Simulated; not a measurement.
# Simulated STM of V monolayer on Au(111), started ferromagnetic, part 3 of 5

Wanted: filled- and empty-state images of V monolayer on Au(111), started ferromagnetic.

Plane-wave DFT, PBE, built-in PAW (the session's first sound run).

So far, work function, upper face (eV): step 2 (relaxing the slab) 4.50.

In doubt: warnings of the run leave room for a lower electronic state, so energies may not be the lowest and differences between runs may mislead.

## 3. Images and spectra (continued)

Level of this step: plane-wave DFT, PBE, built-in PAW; Tersoff-Hamann images.

Spin density in the ca plane at fractional y = 0.000, with atoms of Au and V within 0.2 Å of it.

Ten even steps from '0' (0.0 e/Å³) to '9' (1.5 e/Å³), each cell a mean:
```
00000000000000000000000137410000000000000000
00000000000000000000000012100000000000000000
00000000000000000000000000000000000000000000
00000000000000000000000000000000000000000000
00000000000000000000000000000000000000000000
00000000000000000000000012100000000000000000
00000000000000000000000137410000000000000000
00000000000000000000000159620000000000000000
00000000000000000000000024210000000000000000
00000000000000000000000001000000000000000000
00000000000000000000000000000000000000000000
00000000000000000000000000000000000000000000
00000000000000000000000000000000000000000000
00000000000000000000000014210000000000000000
00000000000000000000000159620000000000000000
```
Columns run along c (16.0 Å, from fractional 0.34 to 0.94 of the cell), rows up along a (5.8 Å). Atoms in or near the plane, at fractional coordinates: Au at (0.41, 0.00), Au at (0.41, 0.50), V at (0.68, 0.00), V at (0.68, 0.50).

Band density in the ca plane at fractional y = 0.000, with atoms of Au and V within 0.2 Å of it.

Values in units of 1e-2 Å⁻³, 8 rows by 16 columns, each cell a mean:
```
0.1 0.2 0.3 0.1 0.1 0.1 0.1 0.1 1.8 6.2 0.6 0.0 0.0 0.0 0.0 0.0
0.1 0.0 0.0 0.1 0.2 0.1 0.2 0.2 0.3 0.6 0.2 0.0 0.0 0.0 0.0 0.0
0.1 0.1 0.1 0.1 0.1 0.1 0.1 0.2 0.5 1.0 0.3 0.0 0.0 0.0 0.0 0.0
0.1 0.3 0.4 0.1 0.1 0.1 0.1 0.1 2.5 9.2 0.7 0.0 0.0 0.0 0.0 0.0
0.1 0.2 0.3 0.1 0.1 0.1 0.1 0.1 1.9 6.3 0.6 0.0 0.0 0.0 0.0 0.0
0.1 0.0 0.0 0.1 0.2 0.1 0.2 0.2 0.3 0.6 0.2 0.0 0.0 0.0 0.0 0.0
0.1 0.1 0.1 0.1 0.1 0.1 0.1 0.2 0.5 1.0 0.3 0.0 0.0 0.0 0.0 0.0
0.1 0.3 0.4 0.1 0.1 0.1 0.1 0.1 2.5 9.2 0.7 0.0 0.0 0.0 0.0 0.0
```
Columns run along c (16.0 Å, from fractional 0.34 to 0.94 of the cell), rows up along a (5.8 Å). Atoms in or near the plane, at fractional coordinates: Au at (0.41, 0.00), Au at (0.41, 0.50), V at (0.68, 0.00), V at (0.68, 0.50).

Band density in the ca plane at fractional y = 0.000, with atoms of Au and V within 0.2 Å of it.

Values in units of 1e-1 Å⁻³, 8 rows by 16 columns, each cell a mean:
```
0.0 0.1 0.2 0.1 0.0 0.0 0.0 0.1 1.0 3.4 0.3 0.0 0.0 0.0 0.0 0.0
0.0 0.0 0.0 0.0 0.1 0.1 0.1 0.2 0.2 0.4 0.1 0.0 0.0 0.0 0.0 0.0
0.0 0.0 0.0 0.0 0.1 0.1 0.1 0.2 0.3 0.6 0.2 0.0 0.0 0.0 0.0 0.0
0.0 0.2 0.3 0.1 0.0 0.0 0.0 0.1 1.4 4.9 0.4 0.0 0.0 0.0 0.0 0.0
0.0 0.1 0.2 0.1 0.0 0.0 0.0 0.1 1.0 3.4 0.3 0.0 0.0 0.0 0.0 0.0
0.0 0.0 0.0 0.0 0.1 0.1 0.1 0.2 0.2 0.4 0.1 0.0 0.0 0.0 0.0 0.0
0.0 0.0 0.0 0.0 0.1 0.1 0.1 0.2 0.3 0.6 0.2 0.0 0.0 0.0 0.0 0.0
0.0 0.2 0.3 0.1 0.0 0.0 0.0 0.1 1.4 5.0 0.4 0.0 0.0 0.0 0.0 0.0
```
Columns run along c (16.0 Å, from fractional 0.34 to 0.94 of the cell), rows up along a (5.8 Å). Atoms in or near the plane, at fractional coordinates: Au at (0.41, 0.00), Au at (0.41, 0.50), V at (0.68, 0.00), V at (0.68, 0.50).

By hand: a state at energy E under a flat barrier decays with κ = 0.512 √(barrier in eV) Å⁻¹. For the window at +0.1 V the mean barrier is 4.48 − (+0.05) = 4.43 eV, so κ = 1.08 Å⁻¹ for states at the zone centre; the fit gives 1.30 Å⁻¹. It is larger, as for states with momentum along the surface, which decay faster.

Over the biases and setpoints the corrugation runs from 0.0023 to 0.052 Å.

## 4. Another functional: hamiltonian.xc = "rpbe"

This step: plane-wave DFT, RPBE, built-in PAW; Tersoff-Hamann images, but for the change named below.

The geometry is kept and the functional is RPBE; other changes against the main runs: but for the change named below files.

The input, input.yaml:

```yaml
crystal:
  lattice:
    - [5.7699913345, 0.0, 0.0]
    - [1.4424978336, 2.4984795376, 0.0]
    - [0.0, 0.0, 26.4223563932]
  atoms:
    - { symbol: Au, position: [0.33333333, 0.66666667, 0.3216972731] }
    - { symbol: Au, position: [0.83333333, 0.66666667, 0.3216972731] }
    - { symbol: Au, position: [0.0, 0.0, 0.4108486365] }
    - { symbol: Au, position: [0.5, 0.0, 0.4108486365] }
    - { symbol: Au, position: [0.1662268235, 0.3341096264, 0.5046651208] }
    - { symbol: Au, position: [0.6662268235, 0.3341096264, 0.5046651208] }
    - { symbol: Au, position: [0.3309291792, 0.6713415953, 0.5994050594] }
    - { symbol: Au, position: [0.8309291792, 0.6713415953, 0.5994050594] }
    - { symbol: V, position: [-0.0027962134, 0.0051440215, 0.6819157329], spin: 3.0 }
    - { symbol: V, position: [0.4972037866, 0.0051440215, 0.6819157329], spin: 3.0 }
magnetization:
  spin_polarized: true
kpoints:
  mp_grid: { grid: [12, 24, 1] }
hamiltonian:
  xc: rpbe
scf:
  occupations: { method: fermi_dirac, width: 0.05 }
  convergence: { dr2_threshold: 1.0e-09 }
  n_extra_bands: 22
efield:
  axis: 3
  dipole_correction: true
  ramp_position: 0.97
  ramp_width: 0.06
output:
  band_densities: [{ e_range: [-0.5, 0] }, { e_range: [0, 0.5] }]
  write_potential: true
  write_density: true
  volumetric_format: npy
```

Command:

```
$ dft run input.yaml --threads 4 --pin off --max-ram 12288MiB --backend cpu --events-out ev --progress --plain --runs-dir out
```

Numbers of over 12 decimals in the logs are rounded to 6 here.

Log:

```text
[...]
Crystal: 10 atoms, lattice volume = 380.910 Å³
Basis set: ecut = 420 eV, 7461 PW (Γ)
Bands: 111, of which v1, the nominal top of the filled ones, is band 89 counted from 1 (88 counted from 0)
Symmetry: 2 space group operations
k-points: 146 of 288 (time reversal used)
[...]
Starting moments: Σ|m| = 6 μB on 2 of 10 sites
[...]
SCF iter   1: F=—  HF=-111143.569732 eV  |F-HF|=—  |Δ(HF+E_count)|=         —  Δρ=5.97e-2 (↑4.86e-2 ↓5.97e-2)  dr2=1.04e2  dr2_m=7.42e0  M=1.411 μB ∫|m|=1.508 μB  β_m=0.39  ethr=3.10e-3  p=-0.000 e·Å  D=-3.20e-7 V/Å  ΔV_dip=0.00 eV  dr2_dipole=4.01e1  V_vac-E_F(+/−)=4.84/4.84 eV  ⟨swp⟩=6.7  Hψ=127163  notcnv=0  defer=718
[...]
SCF iter  20: F=-111138.088254 eV  HF=-111138.088254 eV  |F-HF|=1.35e-9  |Δ(HF+E_count)|=  3.35e-10  Δρ=1.33e-7 (↑1.33e-7 ↓1.32e-7)  dr2=5.19e-10  dr2_m=2.49e-11  M=3.823 μB ∫|m|=3.940 μB  ethr=1.00e-12  p=0.048 e·Å  D=2.30e-2 V/Å  ΔV_dip=-0.61 eV  dr2_dipole=1.49e-10  V_vac-E_F(+/−)=4.36/4.97 eV  ⟨swp⟩=13.8  Hψ=154632  notcnv=0
SCF 1 converged in 20 iterations: F = -111138.088254 eV  dr2 = 5.19e-10
[...]
SCF iter   5: F=-111138.088254 eV  HF=-111138.088254 eV  |F-HF|=1.85e-9  |Δ(HF+E_count)|=   2.21e-9  Δρ=4.71e-7 (↑4.71e-7 ↓3.27e-7)  dr2=7.75e-10  dr2_m=5.02e-10  M=3.823 μB ∫|m|=3.940 μB  ethr=1.00e-12  p=0.048 e·Å  D=2.30e-2 V/Å  ΔV_dip=-0.61 eV  dr2_dipole=1.98e-10  V_vac-E_F(+/−)=4.36/4.97 eV  ⟨swp⟩=1.5  Hψ=79358  notcnv=0
SCF 2 converged in 5 iterations: F = -111138.088254 eV  dr2 = 7.75e-10
[...]
SCF converged after 20 iterations
Magnetization: 3.8226 μB (90.9113 up, 87.0887 down)
Absolute magnetization: 3.9448 μB (∫|ρ↑−ρ↓|, with the PAW one-centre terms)
[...]
Per-site moments (μB) at R_I (Å): [(-0.00346136, 1.190061), (-0.00346136, 1.190061), (-0.00276621, 1.190061), (-0.00276621, 1.190061), (0.00294222, 1.190061), (0.00294222, 1.190061), (0.019159, 1.131443), (0.019159, 1.131443), (1.497322, 1.131443), (1.497322, 1.131443)]
Free energy (F): -111138.088254 eV
[...]
Internal energy: -111138.027534 eV  (E = F + TS)
E sigma→0 (E₀):  -111138.057894 eV
Entropy (-TS):   -0.060720 eV (-6.072 meV/atom)
Fermi energy:    6.064937 eV
Dipole field:    D = 0.023042 V/Å  (p = 0.048503 e·Å, saw-weighted, corrected)
Work function:   Φ+ = 4.3591 eV   Φ− = 4.9679 eV
[...]
--- Band table (eV; the first three rows and the last of 292) ---
  k-point 0 ↑: bands = [... 85 lower, 4.5490, 4.7540, 5.1676, 5.4652, 5.7333, 5.7338, 5.8785, 6.2414, ... 18 higher]
  k-point 1 ↑: bands = [... 85 lower, 4.4779, 4.8036, 5.1895, 5.4944, 5.7085, 5.7601, 5.9921, 6.2175, ... 18 higher]
  k-point 2 ↑: bands = [... 85 lower, 4.6644, 4.8627, 5.2132, 5.5606, 5.6467, 5.8384, 6.1490, 6.2774, ... 18 higher]
  k-point 145 ↓: bands = [... 85 lower, 6.1240, 6.2437, 6.2437, 6.7432, 6.7432, 7.3323, 7.3323, 7.6459, ... 18 higher]
--- Band densities, each state counted as filled ---
  window                                       electrons  max residual (eV)  cut levels
  e_range: [-0.5, 0]                 1.996528 + 1.447917             2.9e-6           0
  e_range: [0, 0.5]                  2.274306 + 2.045139             3.8e-4           0
```

Wall time 10 min (4 threads of Intel Xeon Platinum 8375C at 2.90GHz (Ice Lake), shared host); peak memory 10 GiB.

This step gave:

```yaml
energy_at_zero_smearing: -111138.0579 eV
total_moment: 3.823 μB
work_function_upper_face: 4.359 eV
work_function_lower_face: 4.968 eV
dipole_along_the_normal: 0.04850 e·Å
decay_constant_at_minus_0p5_v: 1.191 Å⁻¹
decay_constant_at_plus_0p5_v: 1.232 Å⁻¹
step_between_the_vacuum_levels: -0.6088 eV
```

Tip height over the top atom over a1 and a2. Constant current at the density 2.635e-04 e/Å^3, sample bias -0.5 V.

Values in Å, 12 rows by 16 columns, each cell a mean:
```
3.009 3.007 3.001 2.994 2.990 2.992 2.998 3.005 3.009 3.007 3.001 2.994 2.990 2.992 2.998 3.005
3.007 3.007 3.000 2.991 2.984 2.984 2.991 3.000 3.007 3.007 3.000 2.991 2.984 2.984 2.991 3.000
3.005 3.007 3.001 2.991 2.980 2.978 2.984 2.994 3.005 3.007 3.001 2.991 2.980 2.978 2.984 2.994
3.001 3.007 3.004 2.994 2.981 2.976 2.979 2.989 3.001 3.007 3.004 2.994 2.981 2.976 2.979 2.989
3.000 3.007 3.007 2.999 2.986 2.978 2.978 2.986 3.000 3.007 3.007 2.999 2.986 2.978 2.978 2.986
2.999 3.008 3.010 3.005 2.993 2.984 2.981 2.986 2.999 3.008 3.010 3.005 2.993 2.984 2.981 2.986
2.999 3.008 3.012 3.010 3.001 2.993 2.988 2.990 2.999 3.008 3.012 3.010 3.001 2.993 2.988 2.990
3.001 3.008 3.013 3.013 3.007 3.000 2.995 2.995 3.001 3.008 3.013 3.013 3.007 3.000 2.995 2.995
3.004 3.008 3.012 3.013 3.010 3.006 3.002 3.001 3.004 3.008 3.012 3.013 3.010 3.006 3.002 3.001
3.007 3.008 3.009 3.010 3.009 3.008 3.007 3.006 3.007 3.008 3.009 3.010 3.009 3.008 3.007 3.006
3.009 3.008 3.006 3.005 3.005 3.006 3.007 3.009 3.009 3.008 3.006 3.005 3.005 3.006 3.007 3.009
3.010 3.007 3.003 2.999 2.998 3.000 3.005 3.008 3.010 3.007 3.003 2.999 2.998 3.000 3.005 3.008
```
Columns: a1 from 0 to 0.95; rows upwards: a2 from 0 to 0.95.

Tip height over the top atom over a1 and a2. Constant current at the density 2.855e-04 e/Å^3, sample bias -0.5 V, tip polarisation 0.4 along the up spin.

Ten even steps from '0' (2.958 Å) to '9' (3.042 Å):
```
99753224789975322478
99753223589975322358
88753112478875311247
78753101357875310135
67753100246775310024
56653100135665310013
45653100024565310002
35553200023555320002
34543210023454321002
34444321123444432112
34444332223444433222
34444433333444443333
44444444444444444444
55444455665544445566
65544456776554445677
76544456787654445678
87644457888764445788
98654456899865445689
98753346899875334689
99753335799975333579
```
Columns: a1 from 0 to 0.95; rows upwards: a2 from 0 to 0.95.

Tip height over the top atom over a1 and a2. Constant current at the density 3.258e-04 e/Å^3, sample bias +0.5 V.

Ten even steps from '_' (2.993 Å) to '@' (3.006 Å):
```
____--++**####**--..____--++**####**--..
____--++**%%%%**==::____--++**%%%%**==::
....--++##@@@@%%**--....--++##@@@@%%**--
--::--++##@@@@@@**==--::--++##@@@@@@**==
------++##@@@@@@%%**------++##@@@@@@%%**
==----++**@@@@@@%%**==----++**@@@@@@%%**
++----++**%%@@@@@@##++----++**%%@@@@@@##
**======**%%@@@@@@##**======**%%@@@@@@##
**++====**##@@@@@@%%**++====**##@@@@@@%%
**++====++**%%@@%%##**++====++**%%@@%%##
**++====++**########**++====++**########
**++======++**********++======++********
++++======++++******++++======++++******
============++++================++++====
----============--------============----
----==========----::----==========----::
..----==++++==--::....----==++++==--::..
__::--==++++++--::____::--==++++++--::__
__..--++****++==::____..--++****++==::__
____--++******++--______--++******++--__
```
Columns: a1 from 0 to 0.95; rows upwards: a2 from 0 to 0.95.

Tip height over the top atom over a1 and a2. Constant current at the density 2.879e-04 e/Å^3, sample bias +0.5 V, tip polarisation 0.4 along the up spin.

Ten even steps from '_' (2.969 Å) to '@' (3.048 Å):
```
@@@@##++::..::==**%%@@@@##++::..::==**%%
@@@@##++--....--++##@@@@##++--....--++##
%%%%##++--..__::==**%%%%##++--..__::==**
######++--..__..--++######++--..__..--++
++****++--..____::==++****++--..____::==
==++++==::..____..--==++++==::..____..--
--====--::..______::--====--::..______::
::------::..______..::------::..______..
..::::::::..______....::::::::..______..
........................................
............::::::::............::::::::
::....__....::------::....__....::------
--::..__....--======--::..__....--======
==--..__..::--==++++==--..__..::--==++++
**==::....::--++******==::....::--++****
##++--....::--++##%%##++--....::--++##%%
%%**==::....--**##%%%%**==::....--**##%%
@@##++--....--++%%@@@@##++--....--++%%@@
@@%%**==::..--++##@@@@%%**==::..--++##@@
@@@@##==::..::==##@@@@@@##==::..::==##@@
```
Columns: a1 from 0 to 0.95; rows upwards: a2 from 0 to 0.95.

Site moment by atom:

```csv
atom,site moment (μB)
Au1,0.00
Au2,0.00
Au3,0.00
Au4,0.00
Au5,0.00
Au6,0.00
Au7,0.02
Au8,0.02
V9,1.50
V10,1.50
```

The work function comes to 4.36 eV, -0.12 eV from the first level.

(Part 3 of 5 ends here.)

[Logs are printed without paths, hosts, clocks, repeated set-up lines and the standing remarks that a program may print on its own settings, such as how far it seeks lower states.]

[Hosts, paths, dates, database ids (printed as entryN), source tags and the programs' standing remarks are cut or masked in the printed files.]
